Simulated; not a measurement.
# Ir chain started as a dimerised line: period, moment and channels by functional

Wanted: the relaxed geometry and the open channels of the Ir chain started as a dimerised line, by several methods.

Calculated with an electronic-structure code; DFT PBE, plane waves, PAW; relaxation of a chain's period, in the first sound run; inputs show where later runs differ.

## 1. Starting point

The cell holds 2 atoms: 2 Ir. Its edges and angles: a = 7.500 Å, b = 7.500 Å, c = 5.358 Å, α = 90.0°, β = 90.0°, γ = 90.0°. Vacuum lies along a and b. The structure's axis is c.

## 2. Relaxation of atoms and period, level PBE, cutoff 420 eV

Band widths follow the bond lengths, so the chain is relaxed first. The atoms and the third cell vector are free; the box across stays fixed as vacuum. Moments are seeded so that a magnetic state can form if it lies lower. A Fermi-Dirac smearing is set since the result may be a metal. The pressure printed is a third of the stress's trace over the whole box, vacuum included; only the stress along the axis is relaxed.

input.yaml

```yaml
crystal:
  lattice:
    - [7.5, 0.0, 0.0]
    - [0.0, 7.5, 0.0]
    - [0.0, 0.0, 5.358]
  atoms:
    - { symbol: Ir, position: [0.5, 0.5, 0.0], spin: 1.0 }
    - { symbol: Ir, position: [0.5, 0.5, 0.45], spin: 1.0 }
magnetization:
  spin_polarized: true
kpoints:
  mp_grid: { grid: [1, 1, 15] }
scf:
  occupations: { method: fermi_dirac, width: 0.05 }
hamiltonian:
  xc: pbe
relax:
  cell: { fix: [a, b, alpha, beta, gamma] }
  max_steps: 60
```

Run with:

```bash
dft run input.yaml --threads 4 --pin off --max-ram 8192MiB --backend cpu --events-out ev --progress --plain --runs-dir out
```

Numbers of over 12 decimals in the logs are rounded to 6 here.

The log of the run:

```text
Engine: dft, aarch64-unknown-linux-gnu
Pseudopotentials: kind: paw
Pseudopotential: Ir, paw, valence charge 17, recommended cutoff 420 eV (normal), Ir.paw
Functional definition: PBE
  parameter kappa = 0.804
  parameter beta = 0.066725
  exchange = pbe_x(kappa = kappa, mu = beta*pi^2/3)
  correlation = pbe_c(beta = beta)
Crystal: 2 atoms, lattice volume = 301.387 Å³
Basis set: ecut = 420 eV, 5929 PW (Γ), exchange–correlation on 108×108×72 points (8 copies of the dense FFT grid, shifted against one another)
Bands: 22, of which v1, the nominal top of the filled ones, is band 17 counted from 1 (16 counted from 0)
Symmetry: 16 space group operations
Space group: P4/mmm (ITA 123), of the structure as read, at distance tolerance 6.7e-5 Å
Magnetic group: BNS 123.339 (UNI 999), of the structure as read, at distance tolerance 6.7e-5 Å
k-points: 8 of 15
Non-local potential: Ir, projectors of the file, l = 0: 3, l = 1: 2, l = 2: 2, l = 3: 1
PAW form: soft (Blöchl's): semilocal exchange-correlation on the pseudo side does not see the compensation charge
PAW one-centre angular grid: Ir, 590 points (default); XC on 64 Gauss nodes
Initial density: superposition of atomic densities (neutral atoms: chi_scale 0, normalization atom)
Starting moments: Σ|m| = 2 μB on 2 of 2 sites
Initial wavefunctions: pseudopotential atomic-orbital guess
Functional: x = pbe(κ = 0.804, μ = 0.219515), c = pbe(β = 0.066725)
iter 1 solved again at ethr=2.22e-3 eV; its pass at ethr=3.10e-3 eV (dr2=7.54e-1 eV) is discarded
SCF iter   1: F=—  HF=-23860.636940 eV  |F-HF|=—  |Δ(HF+E_count)|=         —  Δρ=1.26e-2 (↑1.26e-2 ↓6.53e-3)  dr2=7.74e-1  dr2_m=1.38e-1  M=2.435 μB ∫|m|=2.439 μB  β_m=0.30  ethr=2.22e-3  ⟨swp⟩=1.0  Hψ=2102  notcnv=0
Mixer restart at iter 1: flushing history
preconditioner: auto → LDOS  [metal: Δε(μ)=0.003 eV  Ē_g=3.603 eV  σ=0.050 eV  W_gap=0.01  n_scr=38 (ndim 8)  ℏωp=9.1 eV  f_vac=0.678  D(μ)=11.56/eV (n_scr^D=88)]
spin=Collinear: LDOS preconditioning applied to the charge; magnetization (m = ρ↑ − ρ↓) channel mixes plain (no charge-response kernel on spin).
SCF iter   2: F=—  HF=-23860.899597 eV  |F-HF|=—  |Δ(HF+E_count)|=   2.63e-1  Δρ=8.57e-3 (↑8.57e-3 ↓4.60e-3)  dr2=1.50e-1  dr2_m=8.48e-2  M=2.579 μB ∫|m|=2.585 μB  β_m=0.44  ethr=2.22e-3  ⟨swp⟩=2.1  Hψ=562  notcnv=0
SCF iter   3: F=—  HF=-23861.371792 eV  |F-HF|=—  |Δ(HF+E_count)|=         —  Δρ=7.15e-3 (↑6.65e-3 ↓7.15e-3)  dr2=1.78e-2  dr2_m=1.28e-1  M=3.388 μB ∫|m|=3.399 μB  β_m=0.44  ethr=4.42e-4  ⟨swp⟩=2.2  Hψ=615  notcnv=0
Mixer restart at iter 3: flushing history
SCF iter   4: F=—  HF=-23861.404604 eV  |F-HF|=—  |Δ(HF+E_count)|=   3.28e-2  Δρ=4.67e-3 (↑4.27e-3 ↓4.67e-3)  dr2=6.69e-3  dr2_m=5.34e-2  M=3.462 μB ∫|m|=3.483 μB  β_m=0.72  ethr=5.23e-5  ⟨swp⟩=2.0  Hψ=661  notcnv=0
SCF iter   5: F=—  HF=-23861.427048 eV  |F-HF|=—  |Δ(HF+E_count)|=   2.24e-2  Δρ=1.73e-3 (↑1.73e-3 ↓1.46e-3)  dr2=1.77e-3  dr2_m=6.17e-3  M=3.734 μB ∫|m|=3.780 μB  β_m=0.86  ethr=1.97e-5  ⟨swp⟩=2.0  Hψ=688  notcnv=0
SCF iter   6: F=—  HF=-23861.431425 eV  |F-HF|=—  |Δ(HF+E_count)|=   4.38e-3  Δρ=1.26e-3 (↑1.26e-3 ↓1.06e-3)  dr2=6.50e-4  dr2_m=3.53e-3  M=3.936 μB ∫|m|=3.989 μB  β_m=0.93  ethr=5.20e-6  ⟨swp⟩=2.0  Hψ=690  notcnv=0
SCF iter   7: F=—  HF=-23861.440978 eV  |F-HF|=—  |Δ(HF+E_count)|=   9.55e-3  Δρ=2.28e-3 (↑2.28e-3 ↓1.85e-3)  dr2=5.11e-3  dr2_m=1.13e-2  M=4.390 μB ∫|m|=4.451 μB  β_m=0.26  ethr=1.91e-6  ⟨swp⟩=2.7  Hψ=787  notcnv=0  recentre
SCF iter   8: F=—  HF=-23861.433562 eV  |F-HF|=—  |Δ(HF+E_count)|=   7.42e-3  Δρ=1.38e-3 (↑1.38e-3 ↓1.09e-3)  dr2=4.68e-4  dr2_m=3.99e-3  M=4.164 μB ∫|m|=4.222 μB  β_m=0.62  ethr=1.91e-6  ⟨swp⟩=2.1  Hψ=665  notcnv=0
SCF iter   9: F=-23861.445194 eV  HF=-23861.445006 eV  |F-HF|=1.88e-4  |Δ(HF+E_count)|=   1.14e-2  Δρ=5.83e-4 (↑3.37e-4 ↓5.83e-4)  dr2=3.96e-4  dr2_m=5.02e-4  M=4.706 μB ∫|m|=4.774 μB  β_m=0.84  ethr=1.38e-6  ⟨swp⟩=3.1  Hψ=845  notcnv=0
SCF iter  10: F=-23861.442066 eV  HF=-23861.442991 eV  |F-HF|=9.25e-4  |Δ(HF+E_count)|=   2.01e-3  Δρ=2.13e-3 (↑2.13e-3 ↓1.85e-3)  dr2=1.27e-3  dr2_m=1.04e-2  M=4.543 μB ∫|m|=4.603 μB  β_m=0.84  ethr=1.16e-6  ⟨swp⟩=3.1  Hψ=795  notcnv=0  recentre
SCF iter  11: F=-23861.445484 eV  HF=-23861.445562 eV  |F-HF|=7.83e-5  |Δ(HF+E_count)|=   2.57e-3  Δρ=7.80e-4 (↑7.80e-4 ↓7.06e-4)  dr2=4.61e-4  dr2_m=1.33e-3  M=4.754 μB ∫|m|=4.828 μB  β_m=0.68  ethr=1.16e-6  ⟨swp⟩=3.0  Hψ=857  notcnv=0
SCF iter  12: F=-23861.445237 eV  HF=-23861.445802 eV  |F-HF|=5.65e-4  |Δ(HF+E_count)|=   2.40e-4  Δρ=1.48e-3 (↑1.48e-3 ↓1.27e-3)  dr2=5.37e-4  dr2_m=4.97e-3  M=4.767 μB ∫|m|=4.846 μB  β_m=0.84  ethr=1.16e-6  ⟨swp⟩=2.0  Hψ=596  notcnv=0  recentre
SCF iter  13: F=-23861.445212 eV  HF=-23861.445480 eV  |F-HF|=2.68e-4  |Δ(HF+E_count)|=   3.22e-4  Δρ=1.08e-3 (↑1.08e-3 ↓9.24e-4)  dr2=2.56e-4  dr2_m=2.67e-3  M=4.694 μB ∫|m|=4.762 μB  β_m=0.74  ethr=1.16e-6  ⟨swp⟩=3.0  Hψ=711  notcnv=0
SCF iter  14: F=-23861.445649 eV  HF=-23861.445651 eV  |F-HF|=1.51e-6  |Δ(HF+E_count)|=   1.71e-4  Δρ=4.42e-5 (↑3.43e-5 ↓4.42e-5)  dr2=2.48e-6  dr2_m=3.56e-6  M=4.738 μB ∫|m|=4.812 μB  β_m=0.66  ethr=7.53e-7  ⟨swp⟩=2.0  Hψ=636  notcnv=0
SCF iter  15: F=-23861.445651 eV  HF=-23861.445652 eV  |F-HF|=4.75e-7  |Δ(HF+E_count)|=   1.29e-6  Δρ=3.59e-5 (↑3.59e-5 ↓3.51e-5)  dr2=9.61e-7  dr2_m=2.98e-6  M=4.740 μB ∫|m|=4.814 μB  β_m=0.64  ethr=7.28e-9  ⟨swp⟩=2.1  Hψ=634  notcnv=0
SCF iter  16: F=-23861.445652 eV  HF=-23861.445652 eV  |F-HF|=1.59e-7  |Δ(HF+E_count)|=   1.22e-7  Δρ=2.25e-5 (↑2.25e-5 ↓2.19e-5)  dr2=3.72e-7  dr2_m=1.18e-6  M=4.740 μB ∫|m|=4.814 μB  β_m=0.82  ethr=2.83e-9  ⟨swp⟩=2.0  Hψ=468  notcnv=0
SCF iter  17: F=-23861.445652 eV  HF=-23861.445652 eV  |F-HF|=1.74e-8  |Δ(HF+E_count)|=   3.87e-8  Δρ=7.07e-6 (↑7.07e-6 ↓6.99e-6)  dr2=3.56e-8  dr2_m=1.18e-7  M=4.740 μB ∫|m|=4.813 μB  β_m=0.91  ethr=1.09e-9  ⟨swp⟩=2.6  Hψ=605  notcnv=0
SCF iter  18: F=-23861.445652 eV  HF=-23861.445652 eV  |F-HF|=4.00e-10  |Δ(HF+E_count)|=   5.63e-9  Δρ=1.20e-6 (↑9.99e-7 ↓1.20e-6)  dr2=1.53e-9  dr2_m=2.53e-9  M=4.739 μB ∫|m|=4.813 μB  β_m=0.96  ethr=1.05e-10  ⟨swp⟩=2.0  Hψ=557  notcnv=0
SCF iter  19: F=-23861.445652 eV  HF=-23861.445652 eV  |F-HF|=3.64e-12  |Δ(HF+E_count)|=  1.78e-10  Δρ=2.92e-7 (↑7.93e-8 ↓2.92e-7)  dr2=1.23e-10  dr2_m=6.23e-11  M=4.739 μB ∫|m|=4.813 μB  ethr=4.49e-12  ⟨swp⟩=1.2  Hψ=1032  notcnv=0
at 2 of the mixer's solves, the last at iteration 10, it left a direction of its history that read negative out of its fit and stepped the other way along it
SCF 1 converged in 19 iterations: F = -23861.445652 eV  dr2 = 1.23e-10
[...]
relax step   4: F+E_penalty+E_count = -23862.71826566 eV  Δ(F+E_penalty+E_count) = -4.019e-1 eV  max|allowed force component| = 4.433e0 eV/Å  Δτ_max = 0.0516 Å  P = +0.616 GPa  Ω = 257.257 Å³  energy of the carried Pulay correction = +2.001e-3 eV  fix = [a, b, alpha, beta, gamma]  reactions: a -0.119, b -0.119 GPa  (9 SCF iters, dr2 threshold 2.00e-7 eV, accepted)
[...]
relax step   5: F+E_penalty+E_count = -23863.00932552 eV  Δ(F+E_penalty+E_count) = -2.911e-1 eV  max|allowed force component| = 1.158e-1 eV/Å  Δτ_max = 0.0785 Å  P = -0.268 GPa  Ω = 258.022 Å³  energy of the carried Pulay correction = +1.964e-3 eV  fix = [a, b, alpha, beta, gamma]  reactions: a -0.122, b -0.122 GPa  (8 SCF iters, dr2 threshold 2.00e-7 eV, accepted)
[...]
relax step   6: F+E_penalty+E_count = -23863.01145982 eV  Δ(F+E_penalty+E_count) = -2.134e-3 eV  max|allowed force component| = 1.423e-2 eV/Å  Δτ_max = 0.0021 Å  P = -0.105 GPa  Ω = 257.091 Å³  energy of the carried Pulay correction = +2.009e-3 eV  fix = [a, b, alpha, beta, gamma]  reactions: a -0.121, b -0.121 GPa  (8 SCF iters, dr2 threshold 2.00e-7 eV, accepted)
[...]
relax step   7: F+E_penalty+E_count = -23863.01150155 eV  Δ(F+E_penalty+E_count) = -4.173e-5 eV  max|allowed force component| = 2.465e-4 eV/Å  Δτ_max = 0.0003 Å  P = -0.081 GPa  Ω = 256.955 Å³  energy of the carried Pulay correction = +2.016e-3 eV  fix = [a, b, alpha, beta, gamma]  reactions: a -0.121, b -0.121 GPa  (6 SCF iters, dr2 threshold 1.35e-8 eV, accepted)
Basis set: ecut = 420 eV, 5039 PW (Γ), exchange–correlation on 108×108×64 points (8 copies of the dense FFT grid, shifted against one another)
Initial wavefunctions: pseudopotential atomic-orbital guess (no wavefunctions were taken with the density)
iter 1 solved again at ethr=1.63e-7 eV; its pass at ethr=3.10e-3 eV (dr2=5.54e-5 eV) is discarded
SCF iter   1: F=—  HF=-23863.008074 eV  |F-HF|=—  |Δ(HF+E_count)|=         —  Δρ=1.32e-4 (↑1.32e-4 ↓1.31e-4)  dr2=2.82e-5  dr2_m=7.65e-7  M=1.520 μB ∫|m|=1.522 μB  β_m=0.65  ethr=1.63e-7  ⟨swp⟩=3.6  Hψ=2728  notcnv=0
preconditioner: auto → LDOS  [metal: Δε(μ)=0.019 eV  Ē_g=4.812 eV  σ=0.050 eV  W_gap=0.10  n_scr=10 (ndim 8)  ℏωp=9.8 eV  f_vac=0.697  D(μ)=4.51/eV (n_scr^D=22)]
spin=Collinear: LDOS preconditioning applied to the charge; magnetization (m = ρ↑ − ρ↓) channel mixes plain (no charge-response kernel on spin).
SCF iter   2: F=—  HF=-23863.007879 eV  |F-HF|=—  |Δ(HF+E_count)|=   1.95e-4  Δρ=4.40e-5 (↑4.40e-5 ↓4.09e-5)  dr2=2.78e-6  dr2_m=3.16e-7  M=1.522 μB ∫|m|=1.524 μB  β_m=0.54  ethr=8.29e-8  ⟨swp⟩=2.4  Hψ=630  notcnv=0
SCF iter   3: F=—  HF=-23863.007881 eV  |F-HF|=—  |Δ(HF+E_count)|=   2.37e-6  Δρ=1.69e-5 (↑1.69e-5 ↓1.62e-5)  dr2=4.30e-7  dr2_m=2.36e-7  M=1.523 μB ∫|m|=1.525 μB  β_m=0.74  ethr=8.17e-9  ⟨swp⟩=2.1  Hψ=397  notcnv=0
SCF iter   4: F=—  HF=-23863.007882 eV  |F-HF|=—  |Δ(HF+E_count)|=   7.03e-7  Δρ=5.46e-6 (↑5.00e-6 ↓5.46e-6)  dr2=2.07e-8  dr2_m=5.70e-8  M=1.524 μB ∫|m|=1.526 μB  β_m=0.87  ethr=1.27e-9  ⟨swp⟩=2.2  Hψ=530  notcnv=0
SCF iter   5: F=—  HF=-23863.007882 eV  |F-HF|=—  |Δ(HF+E_count)|=   6.95e-8  Δρ=1.13e-6 (↑1.07e-6 ↓1.13e-6)  dr2=2.61e-9  dr2_m=2.07e-9  M=1.524 μB ∫|m|=1.526 μB  β_m=0.93  ethr=6.08e-11  ⟨swp⟩=2.0  Hψ=609  notcnv=0
SCF iter   6: F=—  HF=-23863.007882 eV  |F-HF|=—  |Δ(HF+E_count)|=   2.76e-9  Δρ=2.62e-7 (↑2.34e-7 ↓2.62e-7)  dr2=5.14e-10  dr2_m=5.75e-11  M=1.525 μB ∫|m|=1.526 μB  β_m=0.88  ethr=7.67e-12  ⟨swp⟩=2.3  Hψ=616  notcnv=0
SCF iter   7: F=—  HF=-23863.007882 eV  |F-HF|=—  |Δ(HF+E_count)|=   2.53e-8  Δρ=1.47e-7 (↑1.47e-7 ↓1.27e-7)  dr2=3.03e-10  dr2_m=9.89e-12  M=1.525 μB ∫|m|=1.526 μB  β_m=0.65  ethr=1.51e-12  ⟨swp⟩=2.3  Hψ=617  notcnv=0
SCF iter   8: F=—  HF=-23863.007882 eV  |F-HF|=—  |Δ(HF+E_count)|=  1.46e-11  Δρ=7.40e-8 (↑7.40e-8 ↓5.16e-8)  dr2=3.64e-11  dr2_m=4.33e-12  M=1.525 μB ∫|m|=1.526 μB  β_m=0.52  ethr=1.00e-12  ⟨swp⟩=2.1  Hψ=449  notcnv=0
SCF iter   9: F=—  HF=-23863.007882 eV  |F-HF|=—  |Δ(HF+E_count)|=  3.27e-11  Δρ=2.29e-8 (↑1.92e-8 ↓2.29e-8)  dr2=2.01e-12  dr2_m=4.62e-13  M=1.525 μB ∫|m|=1.526 μB  β_m=0.76  ethr=1.00e-12  ⟨swp⟩=1.0  Hψ=352  notcnv=0
SCF iter  10: F=-23863.007882 eV  HF=-23863.007882 eV  |F-HF|=0.00e0  |Δ(HF+E_count)|=  3.64e-12  Δρ=2.68e-8 (↑1.04e-8 ↓2.68e-8)  dr2=1.06e-12  dr2_m=6.04e-13  M=1.525 μB ∫|m|=1.526 μB  ethr=1.00e-12  ⟨swp⟩=4.0  Hψ=1395  notcnv=0
SCF 8 converged in 10 iterations: F = -23863.007882 eV  dr2 = 1.06e-12
relax step   8: F+E_penalty+E_count = -23863.00788218 eV  Δ(F+E_penalty+E_count) = +3.619e-3 eV  max|allowed force component| = 2.556e-4 eV/Å  Δτ_max = 0.0000 Å  P = -0.082 GPa  Ω = 256.955 Å³  fix = [a, b, alpha, beta, gamma]  reactions: a -0.121, b -0.121 GPa  stress off target by 3.12e-3 GPa on what of the cell is left free  SCF on the basis re-selected at this cell (its energy is not comparable with the rows above)  (10 SCF iters)
basis re-selected at this cell: Δ(F+E_penalty+E_count) = +3.619e-3 eV, ΔP = -0.000 GPa vs the last step (what re-selecting the basis moved, of the pressure what is left beyond the Pulay correction that the steps carried, after the strain that the cell walked since its last selection, with what the two solves' SCF thresholds leave and, on support functions, any second-order correction that the steps lacked; it is no measure of the basis error at this ecutwfc). The dense FFT grid was sized anew with the basis: this SCF ran on 54×54×32 points, the steps before it on 54×54×36, so part of this shift can come from that change (see relax.cell in the input reference). [rest of the remark cut]
SCF converged after 10 iterations
Magnetization: 1.5246 μB (17.7623 up, 16.2377 down)
Absolute magnetization: 1.5265 μB (∫|ρ↑−ρ↓|, with the PAW one-centre terms)
Spin contamination: 0.0030 ħ² per cell (⟨S²⟩ above its minimum at these occupations)
Per-site moments (μB) at R_I (Å): [(0.532040, 0.942163), (0.532040, 0.942163)]
Free energy (F): -23863.007882 eV
Harris-Foulkes:  -23863.007882 eV  (|F-HF|=0.00e0)
Internal energy: -23862.971382 eV  (E = F + TS)
E sigma→0 (E₀):  -23862.989632 eV
Entropy (-TS):   -0.036501 eV (-18.250 meV/atom)
Fermi energy:    -2.315773 eV
--- Per-component energies (eV) ---
  E_band       = -1064.135650
  E_kinetic    = 1239.261093
  E_local      = -9426.060539  (includes V_loc(G=0)·N_el)
  E_nonlocal   = 153.447897
  E_hartree    = 4012.194320
  E_xc         = -527.216088
  E_vxc        = -587.893647  (∫ρ·V_xc dr)
  E_paw        = -18449.126294  (= ΣΔE_a)
  E_vpaw       = -467.279167  (= ΣTr[D̂ρ^β])
  E_aug_tail   = 0.000135  (compensation charges beyond the density's cutoff)
  E_ewald      = -865.471905
  E_smearing   = -0.036501  (= −TS)
  E_closure    = 0.000000  (closes the sum)
  Σ components = -23863.007882   (vs F -23863.007882, Δ=0.00e0)
--- Forces (eV/Å), atoms counted from 1 ---
  atom   1  Ir     0.00000000     0.00000000    -0.00025560
  atom   2  Ir    -0.00000000     0.00000000     0.00025560
  max |Σ_I F_I| component: 2.52e-29 eV/Å
--- Stress (GPa, compression-positive) ---
       -0.120751       0.000000       0.000000
        0.000000      -0.120751       0.000000
        0.000000       0.000000      -0.003121
  P = ⅓ Tr σ = -0.0815 GPa (-0.815 kbar)
--- Relaxed structure (7 steps of the walk, 7 accepted, 1 SCFs on fresh bases) ---
  F+E_penalty+E_count = -23863.00788218 eV   max|allowed force component| = 2.556e-4 eV/Å   (the final SCF, on the basis selected at the relaxed cell)
  cell:  # Å, volume = 256.9545 Å³
    - [7.5, 0.0, 0.0]
    - [0.0, 7.5, 0.0]
    - [0.0, 0.0, 4.568081]
  atoms:
    - { symbol: Ir, position: [0.5, 0.5, -0.024999] }
    - { symbol: Ir, position: [0.5, 0.5, 0.474999] }
```

Elapsed: 17 s, on 4 threads of Arm Neoverse V2, shared host; peak memory 0.57 GiB; 63 s of CPU time.

Relaxation path:

```tsv
step	energy less that of the first step (eV)	largest force component (eV/Å)	pressure (GPa)	volume (Å³)
1	0.0000	1.2280	-1.69	301.39
2	-0.5062	1.3997	-1.57	286.52
3	-0.8707	3.8187	-0.70	271.94
4	-1.2726	4.4328	0.62	257.26
5	-1.5637	0.1158	-0.27	258.02
6	-1.5658	0.0142	-0.11	257.09
7	-1.5659	0.0002	-0.08	256.95
8*	-1.5622	0.0003	-0.08	256.95
```

Relaxation steps marked * repeat the geometry before them on a plane-wave basis chosen anew for their cell, so energy and pressure can jump there.

The run keeps the 16 symmetry operations that it works with, so distortions that break them were not tested.

```tsv
cell as run	before	after	change
c (Å)	5.358	4.568	-14.7 %
```

The atoms that moved most (Å, along periodic axes as changes of fractional coordinates times the final cell, across vacuum about the mean position):

```tsv
atom	dx	dy	dz	length
Ir1	0.000	0.000	-0.114	0.114
Ir2	0.000	0.000	0.114	0.114
```

Final coordinates:

```
Ir
1.0
     7.50000    0.00000    0.00000
     0.00000    7.50000    0.00000
     0.00000    0.00000    4.56808
Ir
2
Direct
  0.50000 0.50000 0.97500
  0.50000 0.50000 0.47500
```

This step gave:

```
energy at zero smearing    : -23862.9896 eV
total moment               : 1.525 μB
absolute moment            : 1.526 μB
cell length along the wire : 4.568 Å
```

Site moment by atom:

```tsv
atom	site moment (μB)
Ir1	0.532
Ir2	0.532
```

The cell's length comes to 4.568 Å with an absolute moment of 1.53 μB a cell. The two atoms stand evenly on a line, so the true period is half of it. That is -15 % against the start, more than a small adjustment.

The cell shrank by 14.7 % in its periodic edges. From the first step to the last the energy fell by 1.562 eV, across changes of basis, and the largest move was 0.11 Å (Ir1 and 1 other atom alike).

(Continued in part 2 of 4.)

[Logs are printed without paths, hosts, clocks, repeated set-up lines and the standing remarks that a program may print on its own settings, such as how far it seeks lower states.]

[Hosts, paths, dates, database ids (printed as entryN), source tags and the programs' standing remarks are cut or masked in the printed files.]
